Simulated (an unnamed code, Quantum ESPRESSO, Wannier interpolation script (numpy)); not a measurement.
# Berry curvature and Hall response of free-standing square Rh monolayer, spacing 2.603 A, part 2 of 2

Aim: the intrinsic anomalous Hall and Nernst conductivities of free-standing square Rh monolayer, spacing 2.603 A, and how far they are converged.

unnamed code; PBEsol, plane waves, spinors with spin–orbit coupling; Wannier interpolation.

So far. Step 2 (The state with spin–orbit coupling): The run ends ferromagnetic, in the typed pattern.

### 4. Sums over the zone

Level of this step: Wannier interpolation of PBEsol plane-wave DFT on spinors with spin-orbit coupling, norm-conserving fully relativistic potentials; rigid bands, intrinsic parts; majority spin along the axis (Wannier interpolation script (numpy)).

Now the model is summed over the zone. Several meshes show the convergence; the finer ones use the symmetry of the state to skip equivalent points.

A script picks the subspace from the projections, lowers the spread by a short descent, and takes spin and orbital operators from the orthonormalised projections. Pairs of states closer than 0.02 eV are damped in the spin and orbital sums (the key broadening serves the optics alone). Meshes are rounded to multiples of the Wannier mesh, and the results are averaged over the point group, which imposes its zeros and equalities. The tops of the windows are set anew from the energies on the Wannier mesh. The cell holds 14.0 Å along the normal, vacuum included. Logs give S/cm of that cell; tables and results give the sheet's conductance, and components with a current or field along the normal have no meaning. The axis is that of the majority spin, which the programs print as a positive magnetization.

Input file berry.in:

```
seed = w
model = projections
fermi_energy = -1.54655
temperature = 200
threads = 2
electrons = 9
moments = 0.000 0.000 0.959
meshes = 65 65 1  135 135 1  200 200 1
reduce_mesh = true
outer_window = -6.4 36.38
frozen_window = -6.4 1.45
subspace_iterations = 15
spread_steps = 150
start = atomic
broadening = 0.2
plane = -0.5 -0.5 -0.0  1 0 0  0 1 0
plane_points = 61
node_window = 0.2
node_mesh = 14
tight_binding_limit = true
bands_file = bands.tsv
path = 0 0 0  0 0.5 0  0.5 0.5 0  0 0 0
check_window = 1.5
```

Started as:

```sh
python berry.py berry.in
```

The log of the run:

```text
Wannier interpolation of Berry-phase quantities

 bands 116, functions 18, k-points 25 (5 5 1), neighbours 6
 states in the outer window: 100 to 107; frozen: 10 to 14
 subspace: Omega_I = 15.4064 A^2 after 15 iterations; least singular value of the projections 5.46e-02; spread descent 150 steps; share on the trial orbitals 0.9310
 total spread 20.8276 A^2
   n      centre (A)                     spread (A^2)
   1   -0.1663   -0.1049    6.0355     1.2018
   2    0.1947   -0.0469    7.9741     1.2156
   3   -0.1654   -0.1043    7.9650     1.2022
   4    0.1933   -0.0466    6.0253     1.2157
   5    0.5174   -0.0303    6.9976     1.8113
   6   -0.5910   -0.0250    7.0035     1.6958
[...]
sums are averaged over 16 operations of the point group (8 with time reversal)
 Fermi level of the model for 9 electrons at 200 K: -1.4831 eV (+63 meV from the typed one)

 bands on the path within 1.5 eV of the Fermi level: miss against the run's own, r.m.s. 14.6 meV, largest 81 meV (524 levels)
 model ready after 3 s

 anomalous Hall conductivity at the Fermi level (S/cm)
   mesh            T = 0: yz          zx          xy    |  T: yz          zx          xy       seconds   points summed
   65   65    1          0.0         0.0      -226.3  |         0.0         0.0      -280.7       1.0      4225
  135  135    1          0.0         0.0      -303.7  |         0.0         0.0      -267.3       0.6      2625
  200  200    1          0.0         0.0      -222.9  |         0.0         0.0      -308.4       1.4      5775
 mesh 65 65 1: spin Hall z:xy x:yz y:zx    -123.5       0.4      -5.1; orbital     379.6    -209.2    -352.3; Nernst   0.000   0.000   3.157
 mesh 135 135 1: spin Hall z:xy x:yz y:zx    -114.6       0.4      -4.6; orbital     373.8    -209.2    -356.8; Nernst   0.000   0.000   3.362
 mesh 200 200 1: spin Hall z:xy x:yz y:zx    -116.6       0.4      -4.6; orbital     376.9    -209.2    -357.4; Nernst   0.000   0.000   2.576
 without the off-diagonal position elements, mesh 135 135 1, at T:         0.0         0.0      -274.6
 largest part removed by the averaging on the shifted mesh 65 65 1 (noise of model and mesh): ahc 0, shc 10, ohc 42

 at the Fermi level, T = 200 K: states below 9.000, density of states 1.927 /eV a cell
 anomalous Nernst conductivity yz zx xy (A/(m K)):     0.000     0.000     2.576
 plasma energies xx yy zz (eV):    3.955    3.955    0.000
 spin moment of the model (muB):    0.000    0.000    1.189
 orbital moment about the atoms (muB):   0.0000   0.0000   0.1204
 spin Hall conductivity ((hbar/e) S/cm); rows current, columns field
   x         0.0        0.0        0.0
             0.0        0.0        0.4
             0.0        4.6        0.0
   y         0.0        0.0       -0.4
             0.0        0.0        0.0
            -4.6        0.0        0.0
   z         0.0     -116.6        0.0
           116.6        0.0        0.0
             0.0        0.0        0.0
 orbital (atom-centred) Hall conductivity ((hbar/e) S/cm); rows current, columns field
   x         0.0        0.0        0.0
             0.0        0.0     -209.2
             0.0      357.4        0.0
   y         0.0        0.0      209.2
             0.0        0.0        0.0
          -357.4        0.0        0.0
   z         0.0      376.9        0.0
          -376.9        0.0        0.0
             0.0        0.0        0.0
[...]
curvature map on 61 x 61 points: largest |Omega| x y z (A^2)        0.1        0.1     2191.3

 touching points of neighbouring bands within 0.2 eV: 2 found (0 s; the search isn't exhaustive)
    k (fractional)              lower band  E-EF (eV)  Chern number
  -0.3875   0.1724   0.0000        9      -0.003 line or unresolved
   0.1721  -0.3883   0.0000        9       0.000 line or unresolved

 done after 7 s
```

Wall time 7.2 s (2 threads of Arm Neoverse V2, shared host); peak memory 0.21 GiB.

Counting electrons on the dense mesh moves the Fermi energy by +63 meV from the typed one; the mesh and smearing of the self-consistent run and the miss of the model all enter. All sums of the script use the moved value.

The model follows the run's bands within 1.5 eV of the Fermi energy to 15 meV r.m.s. and 81 meV at worst, inside the 50 and 400 meV that were set as limits.

Wannier model against the run's bands. The electronic bands at the labelled points (eV, zero at the Fermi level of the self-consistent run; # counts the bands kept):

```csv
point,#5,#6,#7,#8,#9,#10,#11,#12
Γ,-1.85,-1.16,-0.28,-0.15,0.46,0.58,0.81,1.43
0.47 of the way,-1.86,-1.33,-1.09,-0.61,-0.32,-0.09,0.56,0.80
X,-1.20,-0.78,-0.38,-0.07,0.21,0.95,2.35,2.50
0.53 of the way,-1.46,-1.32,-0.64,-0.59,-0.23,0.53,5.68,5.95
M,-1.66,-1.49,-0.39,0.56,2.03,2.62,8.15,8.41
0.53 of the way,-1.81,-1.45,-1.23,-1.08,-0.51,-0.39,0.14,0.69
Γ,-1.85,-1.16,-0.28,-0.15,0.46,0.58,0.81,1.43
```

The same for DFT:

```csv
point,#5,#6,#7,#8,#9,#10,#11,#12
Γ,-1.85,-1.16,-0.28,-0.15,0.46,0.58,0.81,1.43
X,-1.21,-0.77,-0.39,-0.07,0.21,0.95,2.33,2.47
M,-1.65,-1.49,-0.39,0.56,2.03,2.62,7.59,7.83
Γ,-1.85,-1.16,-0.28,-0.15,0.46,0.58,0.81,1.43
```

On the meshes from coarse to fine the Hall conductance at 200 K reads -1.014, -0.966 and -1.115 e²/h. The last step changes it by about 13 %, so the sum is not converged.

On the meshes from coarse to fine the spin Hall component z:xy at 200 K reads -0.446, -0.414 and -0.421 (hbar/e) e²/h. The last step changes it by about 2 %, so at the Fermi energy the sum has settled for this model.

T = 200 K, mesh [200, 200, 1]. Anomalous Hall conductivity, xy against shift of the Fermi energy, zero at the neutral filling:

```csv
shift of the Fermi energy (eV),"anomalous Hall conductivity, xy (e²/h)"
-1.50,-0.133
-1.35,0.361
-1.20,-1.00
-1.05,-1.29
-0.95,-0.236
-0.80,-1.34
-0.65,-1.26
-0.50,-0.28
-0.35,-0.796
-0.20,1.46
-0.05,-0.123
0.00,-1.11
0.05,-1.95
0.20,-0.189
0.35,-0.302
0.50,0.718
0.65,0.469
0.80,0.183
0.95,0.034
1.05,0.019
1.20,0.014
1.35,0.013
1.50,0.013
```

T = 200 K, mesh [200, 200, 1]. The spin Hall conductivity, z:xy by shift of the Fermi energy, zero at the neutral filling:

```csv
shift of the Fermi energy (eV),"spin Hall conductivity, z:xy ((hbar/e) e²/h)"
-1.50,-0.812
-1.40,-0.09
-1.30,0.423
-1.20,0.806
-1.10,1.27
-1.00,0.643
-0.90,0.192
-0.80,0.587
-0.65,0.574
-0.55,0.433
-0.45,0.445
-0.35,0.35
-0.25,0.504
-0.15,0.643
-0.05,0.092
0.00,-0.421
0.05,-0.815
0.15,-0.267
0.25,-0.189
0.35,-0.317
0.45,0.128
0.55,0.267
0.65,0.143
0.80,-0.157
0.90,-0.034
1.00,0.046
1.10,0.053
1.20,0.055
1.30,0.055
1.40,0.053
1.50,0.052
```

The orbital current is built from atom-centred L of all projected shells; its size, and at times its sign, hang on that choice and on the model.

T = 200 K, mesh [200, 200, 1]. Table of orbital Hall conductivity, z:xy by shift of the Fermi energy, zero at the neutral filling:

```csv
shift of the Fermi energy (eV),"orbital Hall conductivity, z:xy ((hbar/e) e²/h)"
-1.50,3.83
-1.35,4.30
-1.20,4.52
-1.05,3.85
-0.95,3.50
-0.80,3.57
-0.65,3.52
-0.50,3.57
-0.35,3.54
-0.20,1.46
-0.05,1.31
0.00,1.36
0.05,1.05
0.20,0.651
0.35,0.379
0.50,-0.253
0.65,-0.65
0.80,-0.869
0.95,-0.824
1.05,-0.794
1.20,-0.753
1.35,-0.715
1.50,-0.678
```

Sign(Ω) log10(1 + |Ω|/Å²), Ω along z of the filled states over k along [1.0, 0.0, 0.0] and k along [0.0, 1.0, 0.0].

Ten even steps from '0' (-0.76) to '9' (1.24), each cell a mean:
```
333333443334333333433344333333
333334444333322223333444433333
333335544333320023333445533333
333369533333331133333335963333
445673333213369963312333376544
444443333223444444322333344444
333433333333333333334333333333
333333023322233332223320333333
443333233321233332123332333334
332333443322333333223344333233
332008743333332233333347800233
332008743333332233333347800233
332333443322333333223344333233
333333233321223322123332333333
333333023322233332223320333333
334433333433333333334333333333
444443333223444444322333344444
445673333213369963312333376544
333369533333331133333335763333
333335544333320023333445533333
333334444333322223333444433333
333333443333333333433344333333
```
Columns: k along [1.0, 0.0, 0.0] from -0.5 to 0.5; rows upwards: k along [0.0, 1.0, 0.0] from -0.5 to 0.5.

### 5. A second gauge

The Hall conductivity doesn't hang on the choice of functions if both span the same states, so a second set is a check.

Input file berry.in:

```
seed = w
model = tb_file
fermi_energy = -1.54655
temperature = 200
threads = 2
electrons = 9
moments = 0.000 0.000 0.959
meshes = 65 65 1  135 135 1
all_quantities = false
reduce_mesh = true
bands_file = bands.tsv
path = 0 0 0  0 0.5 0  0.5 0.5 0  0 0 0
check_window = 1.5
```

Started as:

```sh
python berry.py berry.in
```

The log of the run:

```text
Wannier interpolation of Berry-phase quantities

 model read from w_tb: 18 functions, 25 lattice vectors, mesh 5 5 1
 total spread 19.4347 A^2
   n      centre (A)                     spread (A^2)
   1    0.3996   -0.2423    6.3790     1.2181
   2    0.4038   -0.2486    6.3712     1.2164
   3   -0.2422    0.3997    7.6210     1.2182
   4   -0.2454    0.4051    7.6286     1.2166
   5    0.0128   -0.0384    7.0000     0.7273
   6   -0.3136   -0.3135    6.5747     1.1446
[...]
sums are averaged over 16 operations of the point group (8 with time reversal)
 Fermi level of the model for 9 electrons at 200 K: -1.4783 eV (+68 meV from the typed one)

 bands on the path within 1.5 eV of the Fermi level: miss against the run's own, r.m.s. 9.5 meV, largest 45 meV (524 levels)
 model ready after 0 s

 anomalous Hall conductivity at the Fermi level (S/cm)
   mesh            T = 0: yz          zx          xy    |  T: yz          zx          xy       seconds   points summed
   65   65    1          0.0         0.0      -244.4  |         0.0         0.0      -317.6       0.4      4225
  135  135    1          0.0         0.0      -174.2  |         0.0         0.0      -290.3       0.3      2625
 largest part removed by the averaging on the shifted mesh 65 65 1 (noise of model and mesh): ahc 0

 at the Fermi level, T = 200 K: states below 9.002, density of states 1.956 /eV a cell
 anomalous Nernst conductivity yz zx xy (A/(m K)):     0.000     0.000     3.310

[...]
done after 1 s
```

It took 1.2 s on 2 threads; peak memory 0.08 GiB.

Read from the output:

```yaml
miss_along_the_path_near_the_fermi_energy_r_m_s: 0.009460 eV
total_spread: 19.43 Å²
```

On the same mesh the Hall value goes from -0.966 to -1.05 e²/h, a change of 8.6 %, on a mesh that isn't converged, so noise and choice aren't told apart. The Nernst value goes from 4.7 to 4.6 nA/K.

### 6. Another try

The frozen window is ended under the Fermi energy on purpose, to show what it protects.

Input file berry.in:

```
seed = w
model = projections
fermi_energy = -1.54655
temperature = 200
threads = 2
electrons = 9
moments = 0.000 0.000 0.959
meshes = 65 65 1  135 135 1
reduce_mesh = true
outer_window = -6.4 36.38
subspace_iterations = 15
spread_steps = 150
start = atomic
broadening = 0.2
frozen_window = -6.4 -3.05
bands_file = bands.tsv
path = 0 0 0  0 0.5 0  0.5 0.5 0  0 0 0
check_window = 1.5
```

Started as:

```sh
python berry.py berry.in
```

The log of the run:

```text
Wannier interpolation of Berry-phase quantities

 bands 116, functions 18, k-points 25 (5 5 1), neighbours 6
 states in the outer window: 100 to 107; frozen: 4 to 6
 subspace: Omega_I = 14.6363 A^2 after 15 iterations; least singular value of the projections 5.45e-02; spread descent 150 steps; share on the trial orbitals 0.9225
 total spread 20.0595 A^2
   n      centre (A)                     spread (A^2)
   1   -0.1443   -0.0887    6.0113     1.0564
   2    0.1593   -0.0539    7.9944     1.0511
   3   -0.1425   -0.0873    7.9895     1.0557
   4    0.1578   -0.0532    6.0049     1.0509
   5    0.5088   -0.0294    6.9941     1.7393
   6   -0.5893   -0.0402    7.0045     1.5905
[...]
sums are averaged over 16 operations of the point group (8 with time reversal)
 Fermi level of the model for 9 electrons at 200 K: -1.3448 eV (+202 meV from the typed one)

 bands on the path within 1.5 eV of the Fermi level: miss against the run's own, r.m.s. 121.0 meV, largest 346 meV (510 levels)
 model ready after 3 s

 anomalous Hall conductivity at the Fermi level (S/cm)
   mesh            T = 0: yz          zx          xy    |  T: yz          zx          xy       seconds   points summed
   65   65    1          0.0         0.0      -468.1  |         0.0         0.0      -483.5       1.0      4225
  135  135    1          0.0         0.0      -581.5  |         0.0         0.0      -459.1       0.6      2625
 mesh 65 65 1: spin Hall z:xy x:yz y:zx    -199.5       4.4       1.9; orbital     269.4    -235.5    -452.1; Nernst   0.000   0.000   3.469
 mesh 135 135 1: spin Hall z:xy x:yz y:zx    -212.5       4.4       1.8; orbital     271.3    -235.5    -442.2; Nernst   0.000   0.000   3.488
 largest part removed by the averaging on the shifted mesh 65 65 1 (noise of model and mesh): ahc 0, shc 27, ohc 189

 at the Fermi level, T = 200 K: states below 9.001, density of states 1.759 /eV a cell
 anomalous Nernst conductivity yz zx xy (A/(m K)):     0.000     0.000     3.488
 plasma energies xx yy zz (eV):    4.014    4.014    0.000
 spin moment of the model (muB):    0.000    0.000    1.171
 orbital moment about the atoms (muB):   0.0000   0.0000   0.1160
 spin Hall conductivity ((hbar/e) S/cm); rows current, columns field
   x         0.0        0.0        0.0
             0.0        0.0        4.4
             0.0       -1.8        0.0
   y         0.0        0.0       -4.4
             0.0        0.0        0.0
             1.8        0.0        0.0
   z         0.0     -212.5        0.0
           212.5        0.0        0.0
             0.0        0.0        0.0
 orbital (atom-centred) Hall conductivity ((hbar/e) S/cm); rows current, columns field
   x         0.0        0.0        0.0
             0.0        0.0     -235.5
             0.0      442.2        0.0
   y         0.0        0.0      235.5
             0.0        0.0        0.0
          -442.2        0.0        0.0
   z         0.0      271.3        0.0
          -271.3        0.0        0.0
             0.0        0.0        0.0
[...]
done after 4 s
```

Elapsed: 4.6 s, on 2 threads; peak memory 0.2 GiB.

This step gave:

```yaml
gauge_invariant_spread: 14.64 Å²
miss_along_the_path_near_the_fermi_energy_r_m_s: 0.1210 eV
miss_along_the_path_near_the_fermi_energy_largest: 0.3459 eV
total_spread: 20.06 Å²
```

The miss along the path goes from 15 to 121 meV r.m.s. This model isn't held to the run's states at the Fermi energy, so its sums don't count.

### 7. A changed input

One choice of the model is changed to see whether the results hang on it: another start of the spread descent.

Changes to berry.in since step 6:

```diff
@@ -10,7 +10,7 @@
 outer_window = -6.4 36.38
+frozen_window = -6.4 1.45
 subspace_iterations = 15
 spread_steps = 150
-start = atomic
 broadening = 0.2
-frozen_window = -6.4 -3.05
+start = sp3
 bands_file = bands.tsv
```

Started as:

```sh
python berry.py berry.in
```

The log of the run:

```text
Wannier interpolation of Berry-phase quantities

 bands 116, functions 18, k-points 25 (5 5 1), neighbours 6
 states in the outer window: 100 to 107; frozen: 10 to 14
 subspace: Omega_I = 15.4064 A^2 after 15 iterations; least singular value of the projections 5.46e-02; spread descent 150 steps; share on the trial orbitals 0.9310
 total spread 19.0926 A^2
   n      centre (A)                     spread (A^2)
   1   -0.3112   -0.3137    6.5716     1.1166
   2   -0.3167   -0.3189    6.5682     1.1345
   3    0.4016   -0.2385    6.3861     1.1708
   4    0.4062   -0.2445    6.3783     1.1913
   5   -0.2500    0.3991    7.6110     1.1702
   6   -0.2541    0.4047    7.6168     1.1903
[...]
sums are averaged over 16 operations of the point group (8 with time reversal)
 Fermi level of the model for 9 electrons at 200 K: -1.4822 eV (+64 meV from the typed one)

 bands on the path within 1.5 eV of the Fermi level: miss against the run's own, r.m.s. 14.9 meV, largest 84 meV (524 levels)
 model ready after 3 s

 anomalous Hall conductivity at the Fermi level (S/cm)
   mesh            T = 0: yz          zx          xy    |  T: yz          zx          xy       seconds   points summed
   65   65    1          0.0         0.0      -234.4  |         0.0         0.0      -284.2       1.0      4225
  135  135    1          0.0         0.0      -281.5  |         0.0         0.0      -262.2       0.7      2625
 mesh 65 65 1: spin Hall z:xy x:yz y:zx    -118.1       0.5      -4.1; orbital     359.0    -212.3    -344.6; Nernst   0.000   0.000   3.010
 mesh 135 135 1: spin Hall z:xy x:yz y:zx    -105.8       0.5      -4.4; orbital     356.8    -212.3    -350.5; Nernst   0.000   0.000   3.286
 largest part removed by the averaging on the shifted mesh 65 65 1 (noise of model and mesh): ahc 0, shc 4, ohc 40

 at the Fermi level, T = 200 K: states below 9.002, density of states 1.930 /eV a cell
 anomalous Nernst conductivity yz zx xy (A/(m K)):     0.000     0.000     3.286
 plasma energies xx yy zz (eV):    3.953    3.953    0.000
 spin moment of the model (muB):    0.000    0.000    1.189
 orbital moment about the atoms (muB):   0.0000   0.0000   0.1209
 spin Hall conductivity ((hbar/e) S/cm); rows current, columns field
   x         0.0        0.0        0.0
             0.0        0.0        0.5
             0.0        4.4        0.0
   y         0.0        0.0       -0.5
             0.0        0.0        0.0
            -4.4        0.0        0.0
   z         0.0     -105.8        0.0
           105.8        0.0        0.0
             0.0        0.0        0.0
 orbital (atom-centred) Hall conductivity ((hbar/e) S/cm); rows current, columns field
   x         0.0        0.0        0.0
             0.0        0.0     -212.3
             0.0      350.5        0.0
   y         0.0        0.0      212.3
             0.0        0.0        0.0
          -350.5        0.0        0.0
   z         0.0      356.8        0.0
          -356.8        0.0        0.0
             0.0        0.0        0.0
[...]
done after 4 s
```

Run time: 4.6 s. Hardware: 2 threads; peak memory 0.21 GiB.

Read from the output:

* gauge-invariant spread: 15.41 Å²
* miss along the path near the Fermi energy, r.m.s.: 0.01489 eV
* miss along the path near the Fermi energy, largest: 0.08370 eV
* total spread: 19.09 Å²

On the same mesh the Hall value goes from -0.966 to -0.947 e²/h, a change of 1.9 %, on a mesh that isn't converged, so noise and choice aren't told apart. The Nernst value goes from 4.7 to 4.6 nA/K.

### 8. Summary of results

```
state                                                     : ferromagnetic
anomalous Hall conductivity at 200 K, σ_xy                : -1.115 e²/h
anomalous Nernst conductivity at 200 K                    : 3.6 nA/K, in doubt
spin Hall conductivity z:xy (spin:current,field) at 200 K : -0.421 (hbar/e) e²/h
Wannier functions                                         : 18, miss along the path 15 meV r.m.s. near the Fermi energy
```

In words: At 200 K the intrinsic Hall conductivity of the sheet is -1.11 e²/h (in doubt, see below). The spin Hall conductivity z:xy is -0.421 (hbar/e) e²/h. Two sets of Wannier functions give Hall values 7.9 % apart on the same mesh. In doubt: the Hall value (not converged in the mesh) and the Nernst value (not converged in the mesh). A shift of the Fermi energy by ±0.1 eV moves the largest component between -1.95 and 1.00 e²/h, so doping, disorder or another functional can change it much. The curvature is concentrated in small spots (up to 2191 Å² on the map), which is why the sums need dense meshes. In the results only the spin Hall component with the spin along the moments is given; where spin–orbit splittings are small, it also hangs on the damping of close pairs (0.02 eV here). Only the intrinsic part is computed; wherever there are carriers, scattering adds side-jump and skew parts of either sign. The typed magnetic state was kept; it was not shown to be the lowest, and a real sample may order otherwise. The atoms were not relaxed.

[Logs and program files are shortened in this print: banners, set-up blocks, solver, clock and traceback lines can be left out without a mark of their own.]

[Logs are printed without paths, hosts, clocks, repeated set-up lines and the standing remarks that a program may print on its own settings, such as how far it seeks lower states.]

[Hosts, paths, dates, database ids (printed as entryN), source tags and the programs' standing remarks are cut or masked in the printed files.]

[Where a cell is said to come from a database of computed structures, the database is the Materials Project.]

[Lattice constants of own cells that a recipe calls measured were typed without a cited source.]

[This study's Quantum ESPRESSO runs used version 7.5.]
